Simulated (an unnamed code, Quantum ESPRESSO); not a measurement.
# Li3HSe (Pm-3m): Raman and infrared activity, part 2 of 3

Wanted: vibrational spectra of Li3HSe (Pm-3m) from linear and non-linear response.

Quantum ESPRESSO 8.0 development, patched; DFT LDA, scalar-relativistic, plane waves, PseudoDojo norm-conserving pseudopotentials.

So far. Step 2 (A probe with smearing): A gap of 1.8 eV opens on this mesh, so the crystal is taken as an insulator; the start stands at -4.2 GPa. Step 4 (Ground state): The cell stands at -0.002 GPa, close enough for phonons. The relaxed cell has a = 4.680 Å (conventional setting).

## Step 5: Zone-centre response

At q = 0 one unit cell holds all displacements; symmetry groups them into irreducible representations that are solved one by one. The response to a field gives ε∞ and the Born charges, which polar modes need. Third-order response adds the Raman tensors.

ph.in reads:

```
phonons
 &inputph
    prefix='x',
    outdir='./tmp',
    fildyn='g.dyn',
    tr2_ph=1.0d-18,
    epsil=.true.,
    lraman=.true.,
    elop=.true.,
 /
0.000000000000 0.000000000000 0.000000000000
```

The run is started by

```sh
OMP_NUM_THREADS=1 mpirun -n 4 ph.x -nk 4 -in ph.in > ph.out
```

The log of the run:

```text
[banners, grids, parts of the stress and lines that vanish by symmetry left out]
[banner, memory and clock lines left out]
Program PHONON v.8.0dev

[...]
(   1q-points):
[...]
Exchange-correlation= PW
                           (   1   4   0   0   0   0   0)
[...]
kinetic-energy cut-off    =      86.0000  Ry
     charge density cut-off    =     344.0000  Ry
     convergence threshold     =      1.0E-18
[...]
Exchange-correlation= PW
                           (   1   4   0   0   0   0   0)
[...]
q = (   0.0000000   0.0000000   0.0000000 )
     49 Sym.Ops. (with q -> -q+G )
     G cutoff =  681.6628  (  74509 G-vectors)     FFT grid: ( 54, 54, 54)
     number of k points=    20
[...]
Mode symmetry, O_h (m-3m)  point group:
[...]
Dielectric constant
[...]
End of electric fields calculation
          Dielectric constant in cartesian axis
          (       4.253236348       0.000000000       0.000000000 )
          (       0.000000000       4.253236348       0.000000000 )
          (       0.000000000       0.000000000       4.253236348 )
          Effective charges (d Force / dE) in cartesian axis without acoustic sum rule applied (asr)
           atom    1  H     Mean Z*:       -1.40993
      Ex  (       -1.40993        0.00000        0.00000 )
      Ey  (        0.00000       -1.40993        0.00000 )
      Ez  (        0.00000        0.00000       -1.40993 )
           atom    2  Se    Mean Z*:       -1.76947
      Ex  (       -1.76947        0.00000        0.00000 )
      Ey  (        0.00000       -1.76947        0.00000 )
      Ez  (        0.00000        0.00000       -1.76947 )
           atom    3  Li    Mean Z*:        1.05943
      Ex  (        0.96419        0.00000        0.00000 )
      Ey  (        0.00000        0.96419        0.00000 )
      Ez  (        0.00000        0.00000        1.24993 )
           atom    4  Li    Mean Z*:        1.05943
      Ex  (        0.96419        0.00000        0.00000 )
      Ey  (        0.00000        1.24993        0.00000 )
      Ez  (        0.00000        0.00000        0.96419 )
           atom    5  Li    Mean Z*:        1.05943
      Ex  (        1.24993        0.00000        0.00000 )
      Ey  (        0.00000        0.96419        0.00000 )
      Ez  (        0.00000        0.00000        0.96419 )
          Effective charges Sum: Mean:       -0.00110
[...]
Effective charges (d Force / dE) in cartesian axis with asr applied:
           atom    1  H     Mean Z*:       -1.40971
[...]
atom    2  Se    Mean Z*:       -1.76925
[...]
atom    3  Li    Mean Z*:        1.05965
[...]
atom    4  Li    Mean Z*:        1.05965
[...]
atom    5  Li    Mean Z*:        1.05965
[...]
Dielectric constant from finite-differences
          (       4.253027178       0.000000000       0.000000000 )
          (       0.000000000       4.253027178       0.000000000 )
          (       0.000000000       0.000000000       4.253027178 )
[...]
(       0.000000000       0.000000000       0.000000000 )
          (       0.000000000       0.000000000      -0.000000000 )
          (       0.000000000       0.000000000       0.000000000 )
          (       0.000000000       0.000000000       0.000000000 )
          (       0.000000000       0.000000000       0.000000000 )
          (       0.000000000       0.000000000       0.000000000 )
          (       0.000000000      -0.000000000       0.000000000 )
          (      -0.000000000       0.000000000       0.000000000 )
[...]
(       0.000000000       0.000000000       0.000000000 )
          (       0.000000000       0.000000000       0.000000000 )
          (       0.000000000      -0.000000000       0.000000000 )
          (      -0.000000000       0.000000000       0.000000000 )
          (       0.000000000       0.000000000       0.000000000 )
[...]
Representation #   1 modes #   1   2   3
[...]
End of self-consistent calculation
     Convergence has been achieved
     Representation #   2 modes #   4   5   6
[...]
End of self-consistent calculation
     Convergence has been achieved
     Representation #   3 modes #   7   8   9
[...]
End of self-consistent calculation
     Convergence has been achieved
     Representation #   4 modes #  10  11  12
[...]
End of self-consistent calculation
     Convergence has been achieved
     Representation #   5 modes #  13  14  15
[...]
End of self-consistent calculation
     Convergence has been achieved
[...]
Dielectric constant in cartesian axis
          (       4.253236348       0.000000000       0.000000000 )
          (       0.000000000       4.253236348       0.000000000 )
          (       0.000000000       0.000000000       4.253236348 )
          Effective charges (d Force / dE) in cartesian axis without acoustic sum rule applied (asr)
           atom    1  H     Mean Z*:       -1.40993
      Ex  (       -1.40993        0.00000        0.00000 )
      Ey  (        0.00000       -1.40993        0.00000 )
      Ez  (        0.00000        0.00000       -1.40993 )
           atom    2  Se    Mean Z*:       -1.76947
      Ex  (       -1.76947        0.00000        0.00000 )
      Ey  (        0.00000       -1.76947        0.00000 )
      Ez  (        0.00000        0.00000       -1.76947 )
           atom    3  Li    Mean Z*:        1.05943
      Ex  (        0.96419        0.00000        0.00000 )
      Ey  (        0.00000        0.96419        0.00000 )
      Ez  (        0.00000        0.00000        1.24993 )
           atom    4  Li    Mean Z*:        1.05943
      Ex  (        0.96419        0.00000        0.00000 )
      Ey  (        0.00000        1.24993        0.00000 )
      Ez  (        0.00000        0.00000        0.96419 )
           atom    5  Li    Mean Z*:        1.05943
      Ex  (        1.24993        0.00000        0.00000 )
      Ey  (        0.00000        0.96419        0.00000 )
      Ez  (        0.00000        0.00000        0.96419 )
          Effective charges Sum: Mean:       -0.00110
[...]
Effective charges (d Force / dE) in cartesian axis with asr applied:
           atom    1  H     Mean Z*:       -1.40971
[...]
atom    2  Se    Mean Z*:       -1.76925
[...]
atom    3  Li    Mean Z*:        1.05965
[...]
atom    4  Li    Mean Z*:        1.05965
[...]
atom    5  Li    Mean Z*:        1.05965
[...]
q = (    0.000000000   0.000000000   0.000000000 )
[...]
freq (    1) =     -11.556528 [THz] =    -385.484293 [cm-1]
     freq (    2) =     -11.556528 [THz] =    -385.484293 [cm-1]
     freq (    3) =     -11.556528 [THz] =    -385.484293 [cm-1]
     freq (    4) =      -4.255927 [THz] =    -141.962459 [cm-1]
     freq (    5) =      -4.255927 [THz] =    -141.962459 [cm-1]
     freq (    6) =      -4.255927 [THz] =    -141.962459 [cm-1]
     freq (    7) =      -0.102351 [THz] =      -3.414059 [cm-1]
     freq (    8) =      -0.102351 [THz] =      -3.414059 [cm-1]
     freq (    9) =      -0.102351 [THz] =      -3.414059 [cm-1]
     freq (   10) =       6.713947 [THz] =     223.953157 [cm-1]
     freq (   11) =       6.713947 [THz] =     223.953157 [cm-1]
     freq (   12) =       6.713947 [THz] =     223.953157 [cm-1]
     freq (   13) =      17.060229 [THz] =     569.067995 [cm-1]
     freq (   14) =      17.060229 [THz] =     569.067995 [cm-1]
     freq (   15) =      17.060229 [THz] =     569.067995 [cm-1]
[...]
Mode symmetry, O_h (m-3m)  point group:
     freq (   1-   3) =       -385.5  [cm-1]   --> T_1u G_15  G_4- I
     freq (   4-   6) =       -142.0  [cm-1]   --> T_2u G_25  G_5-
     freq (   7-   9) =         -3.4  [cm-1]   --> T_1u G_15  G_4- I
     freq (  10-  12) =        224.0  [cm-1]   --> T_1u G_15  G_4- I
     freq (  13-  15) =        569.1  [cm-1]   --> T_1u G_15  G_4- I
```

Read from the output:

```yaml
miss_of_the_charge_sum_rule: 0.001090 e
largest_acoustic_frequency_at_the_zone_centre_before_the_sum_rule: -3.41 cm⁻¹
highest_optical_zone_centre_mode_no_lo_to_term: 569.1 cm⁻¹
lowest_optical_zone_centre_mode: -385.5 cm⁻¹
mean_high_frequency_dielectric_constant: 4.253
largest_born_charge_in_size_third_of_the_trace: 1.770 e
```

Born charge (rows field, columns displacement), before the sum rule (e), principal values of the symmetric part by kind of site:

```tsv
atom	atoms with these values	low	middle	high	mean
H1	1	-1.41	-1.41	-1.41	-1.41
Se2	1	-1.77	-1.77	-1.77	-1.77
Li3	3	0.96	0.96	1.25	1.06
```

In full for H1:

```
-1.41  0.00  0.00
 0.00 -1.41  0.00
 0.00  0.00 -1.41
```

High-frequency dielectric tensor:

```
4.25 0.00 0.00
0.00 4.25 0.00
0.00 0.00 4.25
```

The acoustic modes at Γ come out as far as 3.4 cm⁻¹ from zero, where they should vanish, a small numerical error; the Born charges miss their sum rule by 0.0011 e, which is good. The lowest optical mode is imaginary, 385i cm⁻¹, an instability at this level and on this k mesh.

## Step 6: Zone-centre analysis

A rigid shift of the crystal must cost nothing, but grids and finite bases break this; the acoustic sum rule is imposed before the matrix is diagonalised again. With Born charges the intensities follow; a static dielectric tensor has no meaning with imaginary modes.

dynmat.in reads:

```
 &input
    fildyn='g.dyn',
    asr='simple',
    fileig='dynmat.eig',
    lperm=.true.,
 /
```

The run is started by

```sh
dynmat.x -in dynmat.in > dynmat.out
```

The log of the run:

```text
[banner, memory and clock lines left out]
Program DYNMAT v.8.0dev

     Reading Dynamical Matrix from file g.dyn
     ...Force constants read
     ...epsilon and Z* read
     ...Raman cross sections read
     A direction for q was not specified:TO-LO splitting will be absent

     Polarizability (A^3 units)
     multiply by 0.479752 for Clausius-Mossotti correction (not under assume_isolated = 'mt')
        26.543944    0.000000    0.000000
         0.000000   26.543944    0.000000
         0.000000    0.000000   26.543944

     IR activities are in (D/A)^2/amu units

# mode   [cm-1]    [THz]      IR
    1   -385.44  -11.5551   48.3924
    2   -385.44  -11.5551   48.3924
    3   -385.44  -11.5551   48.3924
    4   -141.95   -4.2557    0.0000
    5   -141.95   -4.2557    0.0000
    6   -141.95   -4.2557    0.0000
    7     -0.00   -0.0000    0.0000
    8      0.00    0.0000    0.0000
    9      0.00    0.0000    0.0000
   10    224.00    6.7153    2.8269
   11    224.00    6.7153    2.8269
   12    224.00    6.7153    2.8269
   13    569.06   17.0601    6.5597
   14    569.06   17.0601    6.5597
   15    569.06   17.0601    6.5597

Electronic dielectric permittivity tensor (relative, adimensional)
         4.253236    0.000000    0.000000
         0.000000    4.253236    0.000000
         0.000000    0.000000    4.253236

 ... with zone-center polar mode contributions
         5.846562    0.000000    0.000000
         0.000000    5.846562   -0.000000
         0.000000   -0.000000    5.846562

[end of the log left out, with the tail of the file of modes that dynmat.x writes under the same name]
```

Numbers from this step:

- lowest optical zone-centre mode: -385.4 cm⁻¹

Unit eigenvectors of the mass-weighted matrix after the sum rule; no LO-TO term. Modes at Γ, with each element's share of the kinetic energy (negative means imaginary):

```tsv
mode	frequency (cm⁻¹)	H %	Se %	Li %
1	-385.4	67	2	31
2	-385.4	67	2	31
3	-385.4	67	2	31
4	-142.0	0	0	100
5	-142.0	0	0	100
6	-142.0	0	0	100
7	0.0	1	78	21
8	0.0	1	78	21
9	0.0	1	78	21
10	224.0	32	13	55
11	224.0	32	13	55
12	224.0	32	13	55
13	569.1	0	7	93
14	569.1	0	7	93
15	569.1	0	7	93
```

Displacements in mode 2 (-385.4 cm⁻¹), the largest set to 1:
```
H1  -0.02 -0.08  1.00
Se2  0.00  0.00  0.02
Li3  0.00  0.01  0.02
Li4  0.00  0.00 -0.18
Li5  0.00  0.01 -0.18
```

Displacements in mode 14 (569.1 cm⁻¹), the largest set to 1:
```
H1   0.11  0.00 -0.11
Se2  0.08  0.00 -0.08
Li3  0.04  0.00  1.00
Li4  0.04  0.00 -0.04
Li5 -1.00  0.00 -0.04
```

Degenerate modes summed, no LO-TO term; imaginary modes left out. Infrared lines, with heights relative to the strongest:

```tsv
position (cm⁻¹)	lines merged	IR intensity, relative
224	3	43
569	3	100
```

The rule moves no optical mode by more than 0.1 cm⁻¹.

## Step 7: Sum rules set otherwise (asr no)

Without the rule the raw error of the acoustic modes shows.

dynmat.in reads:

```
 &input
    fildyn='g.dyn',
    asr='no',
    fileig='dynmat.eig',
    lperm=.true.,
 /
```

The run is started by

```sh
dynmat.x -in dynmat.in > dynmat.out
```

The log of the run:

```text
[banner, memory and clock lines left out]
Program DYNMAT v.8.0dev

     Reading Dynamical Matrix from file g.dyn
     ...Force constants read
     ...epsilon and Z* read
     ...Raman cross sections read
     A direction for q was not specified:TO-LO splitting will be absent

     Polarizability (A^3 units)
     multiply by 0.479752 for Clausius-Mossotti correction (not under assume_isolated = 'mt')
        26.543944    0.000000    0.000000
         0.000000   26.543944    0.000000
         0.000000    0.000000   26.543944

     IR activities are in (D/A)^2/amu units

# mode   [cm-1]    [THz]      IR
    1   -385.48  -11.5565   48.4032
    2   -385.48  -11.5565   48.4032
    3   -385.48  -11.5565   48.4032
    4   -141.96   -4.2559    0.0000
    5   -141.96   -4.2559    0.0000
    6   -141.96   -4.2559    0.0000
    7     -3.41   -0.1023    0.0000
    8     -3.41   -0.1023    0.0000
    9     -3.41   -0.1023    0.0000
   10    223.95    6.7139    2.8275
   11    223.95    6.7139    2.8275
   12    223.95    6.7139    2.8275
   13    569.07   17.0602    6.5581
   14    569.07   17.0602    6.5581
   15    569.07   17.0602    6.5581

Electronic dielectric permittivity tensor (relative, adimensional)
         4.253236    0.000000    0.000000
         0.000000    4.253236    0.000000
         0.000000    0.000000    4.253236

 ... with zone-center polar mode contributions
         5.847167   -0.000000   -0.000000
        -0.000000    5.847167    0.000000
        -0.000000    0.000000    5.847167

[end of the log left out, with the tail of the file of modes that dynmat.x writes under the same name]
```

Read from the output:

```yaml
lowest_optical_zone_centre_mode: -385.5 cm⁻¹
```

Zone-centre frequencies as printed; negative means imaginary. Modes:

```tsv
mode	frequency (cm⁻¹)
1	-385.5
2	-385.5
3	-385.5
4	-142
5	-142
6	-142
7	-3.41
8	-3.41
9	-3.41
10	223.9
11	223.9
12	223.9
13	569.1
14	569.1
15	569.1
```

Against the first rule no mode moves by more than 3.5 cm⁻¹.

## Step 8: Sum rules set otherwise: a sum rule for molecules or wires on a crystal

This rule also removes rotations, which suits wires and not a crystal; it is tried to see the harm.

dynmat.in reads:

```
 &input
    fildyn='g.dyn',
    asr='one-dim',
    fileig='dynmat.eig',
    lperm=.true.,
 /
```

The run is started by

```sh
dynmat.x -in dynmat.in > dynmat.out
```

The log of the run:

```text
[banner, memory and clock lines left out]
Program DYNMAT v.8.0dev

     Reading Dynamical Matrix from file g.dyn
     ...Force constants read
     ...epsilon and Z* read
     ...Raman cross sections read
asr rotation axis in 1D system=    3
     Acoustic Sum Rule: || Z*(ASR) - Z*(orig)|| =    8.547280E-04
     Acoustic Sum Rule: ||dyn(ASR) - dyn(orig)||=    2.726891E-02
     Message from routine dynmat:
     WARNING: the charges keep any dipole. Ignore the strengths of the modes set to zero; with q typed a rigid rotation may get a frequency
     A direction for q was not specified:TO-LO splitting will be absent

     Polarizability (A^3 units)
     multiply by 0.479752 for Clausius-Mossotti correction (not under assume_isolated = 'mt')
        26.543944    0.000000    0.000000
         0.000000   26.543944    0.000000
         0.000000    0.000000   26.543944

     IR activities are in (D/A)^2/amu units

# mode   [cm-1]    [THz]      IR
    1   -406.18  -12.1769   52.1626
    2   -385.49  -11.5566   48.3962
    3   -385.49  -11.5566   48.3962
    4   -141.96   -4.2559    0.0000
    5   -141.96   -4.2559    0.0000
    6     -0.00   -0.0000    0.0522
    7      0.00    0.0000    0.0056
    8      0.00    0.0000    0.2893
    9      0.00    0.0000    0.2777
   10     89.66    2.6880    0.0575
   11    223.86    6.7111    2.8219
   12    223.86    6.7111    2.8219
   13    561.37   16.8294    4.9339
   14    569.06   17.0600    6.5610
   15    569.06   17.0600    6.5610

Electronic dielectric permittivity tensor (relative, adimensional)
         4.253236    0.000000    0.000000
         0.000000    4.253236    0.000000
         0.000000    0.000000    4.253236

 ... with zone-center polar mode contributions
         5.286911    0.559109   -0.000000
         0.559109    5.286911   -0.000000
        -0.000000   -0.000000    5.846020

[end of the log left out, with the tail of the file of modes that dynmat.x writes under the same name]
```

The program raised no error, yet the settings are not those of a careful run.

The fault: a sum rule for molecules or wires on a crystal; 1 optical mode is projected out to zero frequency, as if it were a rotation.

For a crystal the rule has to be 'simple' or 'crystal'.

Zone-centre frequencies as printed; negative means imaginary. Modes:

```tsv
mode	frequency (cm⁻¹)
1	-406.2
2	-385.5
3	-385.5
4	-142
5	-142
6	0
7	0
8	0
9	0
10	89.66
11	223.9
12	223.9
13	561.4
14	569.1
15	569.1
```

## Step 9: Modes along a direction of q (1 0 0)

A longitudinal polar mode sets up a macroscopic field that stiffens it; the term hangs on the direction from which q goes to zero.

dynmat.in reads:

```
 &input
    fildyn='g.dyn',
    asr='simple',
    fileig='dynmat.eig',
    q(1)=1.0,
    q(2)=0.0,
    q(3)=0.0,
 /
```

The run is started by

```sh
dynmat.x -in dynmat.in > dynmat.out
```

The log of the run:

```text
[banner, memory and clock lines left out]
Program DYNMAT v.8.0dev

     Reading Dynamical Matrix from file g.dyn
     ...Force constants read
     ...epsilon and Z* read
     ...Raman cross sections read

     Polarizability (A^3 units)
     multiply by 0.479752 for Clausius-Mossotti correction (not under assume_isolated = 'mt')
        26.543944    0.000000    0.000000
         0.000000   26.543944    0.000000
         0.000000    0.000000   26.543944

     IR activities are in (D/A)^2/amu units

# mode   [cm-1]    [THz]      IR
    1   -385.44  -11.5551   48.3924
    2   -385.44  -11.5551   48.3924
    3   -141.95   -4.2557    0.0000
    4   -141.95   -4.2557    0.0000
    5   -141.95   -4.2557    0.0000
    6     -0.00   -0.0000    0.0000
    7      0.00    0.0000    0.0000
    8      0.00    0.0000    0.0000
    9    111.67    3.3479   10.6587
   10    224.00    6.7153    2.8269
   11    224.00    6.7153    2.8269
   12    331.00    9.9231   25.0223
   13    569.06   17.0601    6.5597
   14    569.06   17.0601    6.5597
   15    621.29   18.6257   22.0980

[end of the log left out, with the tail of the file of modes that dynmat.x writes under the same name]
```

This step gave:

| Item | Value |
| --- | --- |
| highest mode moved by the LO-TO term | 621.3 cm⁻¹ |

Zone-centre frequencies as printed; negative means imaginary. Modes:

```tsv
mode	frequency (cm⁻¹)
1	-385.4
2	-385.4
3	-141.9
4	-141.9
5	-141.9
6	0
7	0
8	0
9	111.7
10	224
11	224
12	331
13	569.1
14	569.1
15	621.3
```

The field moves 3 modes; the highest of them now lies at 621 cm⁻¹, where the highest that moved away lay at 569.

(Continued in part 3 of 3.)

[Host names and launcher messages were left out of these logs when they were recorded.]

[Logs are printed without paths, hosts, clocks, repeated set-up lines and the standing remarks that a program may print on its own settings, such as how far it seeks lower states.]

[Hosts, paths, dates, database ids (printed as entryN), source tags and the programs' standing remarks are cut or masked in the printed files.]
